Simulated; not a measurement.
# Simulated STM of Hf2CS2 MXene, 3 layers, AB, part 2 of 2

Wanted: filled- and empty-state images of Hf2CS2 MXene, 3 layers, AB.

Plane-wave DFT, PBE-D4, built-in PAW (the session's first sound run).

So far. Step 2 (Relaxation): The lattice constant a goes from 3.289 to 3.417 Å. Step 3 (Band densities for the images): Over the biases and setpoints the corrugation runs from 0.040 to 0.55 Å.

### Step 4. Varying the input

A run with a changed input: it repeats the earlier run that gave the images with kpoints.mp_grid.grid from [24, 24, 1] to [5, 5, 1]; its output block differs too.

Contents of input.yaml:

```yaml
crystal:
  lattice:
    - [3.4166463239, 0.0, 0.0]
    - [-1.7083231619, 2.9589025122, 0.0]
    - [0.0, 0.0, 40.3054230165]
  atoms:
    - { symbol: S, position: [0.3333333333, 0.6666666667, 0.2108897355] }
    - { symbol: Hf, position: [0.6666666667, 0.3333333333, 0.2495209064] }
    - { symbol: C, position: [0.0, 0.0, 0.28217944] }
    - { symbol: Hf, position: [0.3333333333, 0.6666666667, 0.3147909986] }
    - { symbol: S, position: [0.6666666667, 0.3333333333, 0.3533811006] }
    - { symbol: S, position: [0.6666666667, 0.3333333333, 0.4356942911] }
    - { symbol: Hf, position: [0.0, 0.0, 0.4741606002] }
    - { symbol: C, position: [0.3333333333, 0.6666666667, 0.5067833135] }
    - { symbol: Hf, position: [0.6666666667, 0.3333333333, 0.5393619246] }
    - { symbol: S, position: [0.0, 0.0, 0.5778797181] }
    - { symbol: S, position: [0.3333333333, 0.6666666667, 0.6466867128] }
    - { symbol: Hf, position: [0.6666666667, 0.3333333333, 0.6852832146] }
    - { symbol: C, position: [0.0, 0.0, 0.7178499961] }
    - { symbol: Hf, position: [0.3333333333, 0.6666666667, 0.7505055499] }
    - { symbol: S, position: [0.6666666667, 0.3333333333, 0.7891102645] }
kpoints:
  mp_grid: { grid: [5, 5, 1] }
hamiltonian:
  xc: pbe
  dispersion: d4
scf:
  occupations: { method: fermi_dirac, width: 0.05 }
  convergence: { dr2_threshold: 1.0e-09 }
  n_extra_bands: 24
efield:
  axis: 3
  dipole_correction: true
  ramp_position: 0.97
  ramp_width: 0.06
output:
  band_densities: [{ e_range: [-2.0, 0] }, { e_range: [0, 2.0] }]
  write_potential: true
  write_density: true
  volumetric_format: npy
```

Launch:

```
> dft run input.yaml --threads 4 --pin off --max-ram 6144MiB --backend cpu --events-out ev --progress --plain --runs-dir out
```

Wall time 14 s (4 threads of Arm Neoverse V1, shared host); peak memory 1.2 GiB.

| quantity | this run | earlier run | difference |
| --- | --- | --- | --- |
| work function, upper face (eV) | 6.310 | 6.129 | 0.18 |
| dipole along the normal (e·Å) | -1.63e-4 | 4.65e-4 | -6.3e-4 |
| decay constant at -2 V (Å⁻¹) | 1.472 | 1.451 | 0.021 |
| corrugation at -2 V, setpoint from 3 Å (Å) | 0.4639 | 0.5089 | -0.045 |
| decay constant at +2 V (Å⁻¹) | 1.261 | 1.226 | 0.035 |
| corrugation at +2 V, setpoint from 3 Å (Å) | 0.4299 | 0.4401 | -0.010 |

What moves beyond 0.01 in its unit (for the dipole 0.5 % and 5e-5 e·Å, for corrugations under 0.1 Å a tenth of their size): work function, upper face (+0.181 eV), dipole along the normal (-0.000629 e·Å), corrugation at -2 V, setpoint from 3 Å (-0.045 Å), decay constant at +2 V (+0.035 Å⁻¹) and decay constant at -2 V (+0.0212 Å⁻¹), among others.

The change shows in the results, which are not taken further.

### Step 5. A changed input: efield.amplitude = 0.1

Another changed input: it repeats the earlier run that gave the images with efield.amplitude to 0.1; its output block differs too.

input.yaml, as its differences from that of step 4:

```diff
@@ -22,3 +22,3 @@
 kpoints:
-  mp_grid: { grid: [5, 5, 1] }
+  mp_grid: { grid: [24, 24, 1] }
 hamiltonian:
@@ -35,2 +35,3 @@
   ramp_width: 0.06
+  amplitude: 0.1
 output:
```

It took 3.4 min on 4 threads; peak memory 3.4 GiB.

Numbers from this step:

```
energy at zero smearing : -100515.3191 eV
dipole along the normal : 0.1407 e·Å
decay constant at -2 V  : 1.485 Å⁻¹
decay constant at +2 V  : 1.268 Å⁻¹
```

Tip height over the top atom over a1 and a2. Constant current at the density 7.609e-05 e/Å^3, sample bias -2 V.

Ten even steps from '_' (2.70 Å) to '@' (3.21 Å):
```
::::::::----====++++++++++++++++====----::::::::
::::::--------==================--------::::::::
::::------------------------------------::::::::
--------::::::::::::::::::::::::::--------------
==------::::::............::::::------==========
====----::::....______....::::----====++++++++++
++====--::....________....::--====++++++****++++
++++==--::..__________..::--==++++**************
**++==--::..________..::--==++****############**
**++==--::..______..::--==++**######%%%%%%######
**++==--::........::--==++**####%%%%%%%%%%%%####
**++==--::......::--==++**##%%%%%%@@@@@@%%%%%%##
**++==--::::::::--==++**##%%%%@@@@@@@@@@@@%%%%##
**++==--::::::--==++**##%%%%@@@@@@@@@@@@@@%%%%##
**++==--::::--==++**####%%@@@@@@@@@@@@@@@@%%####
++==----::----==++**##%%%%@@@@@@@@@@@@@@%%%%##**
++==--------==++**####%%@@@@@@@@@@@@@@@@%%####**
==----------==++**##%%%%@@@@@@@@@@@@@@%%%%##**++
==--------==++++**##%%%%@@@@@@@@@@@@%%%%##**++++
--::::::--==++****##%%%%%%@@@@@@%%%%%%##****++==
::::::::--==++****####%%%%%%%%%%%%####****++==--
::::::::--==++++**######%%%%%%######**++++==--::
::::::::--==++++****############****++++==--::::
..::::::--====++++**************++++====--::::::
```
Columns: a1 from 0 to 0.958; rows upwards: a2 from 0 to 0.958.

Tip height over the top atom over a1 and a2. Constant current at the density 5.585e-05 e/Å^3, sample bias +2 V.

Ten even steps from '_' (2.73 Å) to '@' (3.17 Å):
```
======++++++++++++++++++++++++++++++++++++======
==============================================++
++++==========----------------==========++++++++
++++======----::::::::::::::----======++++++++++
++++====----::::........::::----====++++++++++++
++++====--::....______....::--====++++**********
++++==--::::..________..::::--==++++************
**++==--::..__________..::--==++****##########**
**++==--::..________..::--==++****############**
**++==--::..______..::--==++**####%%%%%%%%%%####
**++==--::........::--==++**####%%%%%%%%%%%%####
**++==--::::..::::--==++**##%%%%%%@@@@@@%%%%%%##
**++==--::::::::--==++**##%%%%@@@@@@@@@@@@%%%%##
**++==----------==++**##%%%%@@@@@@@@@@@@@@%%%%##
**++====----====++**####%%@@@@@@@@@@@@@@@@%%####
**++==========++****##%%%%@@@@@@@@@@@@@@%%%%##**
++++========++++**##%%%%@@@@@@@@@@@@@@@@%%%%##**
++++======++++**####%%%%@@@@@@@@@@@@@@%%%%####**
++++====++++****####%%%%@@@@@@@@@@@@%%%%####****
++++==++++++****####%%%%%%@@@@@@%%%%%%####****++
++====++++++****####%%%%%%%%%%%%%%%%####****++++
======++++++****########%%%%%%########****++++++
====++++++++********############********++++++++
======++++++++++******************++++++++++====
```
Columns: a1 from 0 to 0.958; rows upwards: a2 from 0 to 0.958.

| quantity | this run | earlier run | difference |
| --- | --- | --- | --- |
| dipole along the normal (e·Å) | 0.1407 | 4.65e-4 | 0.14 |
| decay constant at -2 V (Å⁻¹) | 1.485 | 1.451 | 0.035 |
| corrugation at -2 V, setpoint from 3 Å (Å) | 0.5062 | 0.5089 | -0.0028 |
| decay constant at +2 V (Å⁻¹) | 1.268 | 1.226 | 0.042 |
| corrugation at +2 V, setpoint from 3 Å (Å) | 0.4392 | 0.4401 | -9.1e-4 |

The applied field differs between the two, so the dipoles differ in any case.

Besides the dipole, what moves beyond 0.01 in its unit (for the dipole 0.5 % and 5e-5 e·Å, for corrugations under 0.1 Å a tenth of their size): decay constant at +2 V (+0.0419 Å⁻¹) and decay constant at -2 V (+0.0346 Å⁻¹).

### Step 6. Outcome

| Property | Result |
| --- | --- |
| work function | 6.13 eV |
| filled states, sample bias -0.8 V, setpoint the mean density at 3 Å | corrugation 0.36 Å, highest over S |
| filled states, sample bias -0.8 V, setpoint the mean density at 5 Å | corrugation 0.057 Å, highest over S |
| filled states, sample bias -2 V, setpoint the mean density at 3 Å | corrugation 0.51 Å, highest over S |
| filled states, sample bias -2 V, setpoint the mean density at 5 Å | corrugation 0.11 Å, highest over S |
| filled states, sample bias -3 V, setpoint the mean density at 3 Å | corrugation 0.45 Å, highest over S |
| filled states, sample bias -3 V, setpoint the mean density at 5 Å | corrugation 0.11 Å, highest over S |
| empty states, sample bias +0.8 V, setpoint the mean density at 3 Å | corrugation 0.55 Å, highest over S |
| empty states, sample bias +0.8 V, setpoint the mean density at 5 Å | corrugation 0.13 Å, highest over S |
| empty states, sample bias +2 V, setpoint the mean density at 3 Å | corrugation 0.44 Å, highest over S |
| empty states, sample bias +2 V, setpoint the mean density at 5 Å | corrugation 0.077 Å, highest over S |
| empty states, sample bias +3 V, setpoint the mean density at 3 Å | corrugation 0.33 Å, highest over S |
| empty states, sample bias +3 V, setpoint the mean density at 5 Å | corrugation 0.040 Å, highest over S |

What this shows: The bright spots lie over S in the filled states and over S in the empty states, with corrugations from 0.040 to 0.55 Å. Between 3 and 5 Å the density falls as exp(−2κz) with κ from 1.08 to 1.51 Å⁻¹, so the current drops by a factor of 8.7 to 20 per ångström. The Tersoff-Hamann model takes an s-wave tip and leaves out forces between tip and sample. The main runs have no spin polarisation; a magnetic state could lie lower and would change these results. Spin-orbit coupling is left out, which matters for the bands of elements this heavy. The MXene's terminations sit over the metal atoms of its far layer; the site over carbon or nitrogen, which some compounds prefer, was not run.

[Logs are printed without paths, hosts, clocks, repeated set-up lines and the standing remarks that a program may print on its own settings, such as how far it seeks lower states.]

[Hosts, paths, dates, database ids (printed as entryN), source tags and the programs' standing remarks are cut or masked in the printed files.]
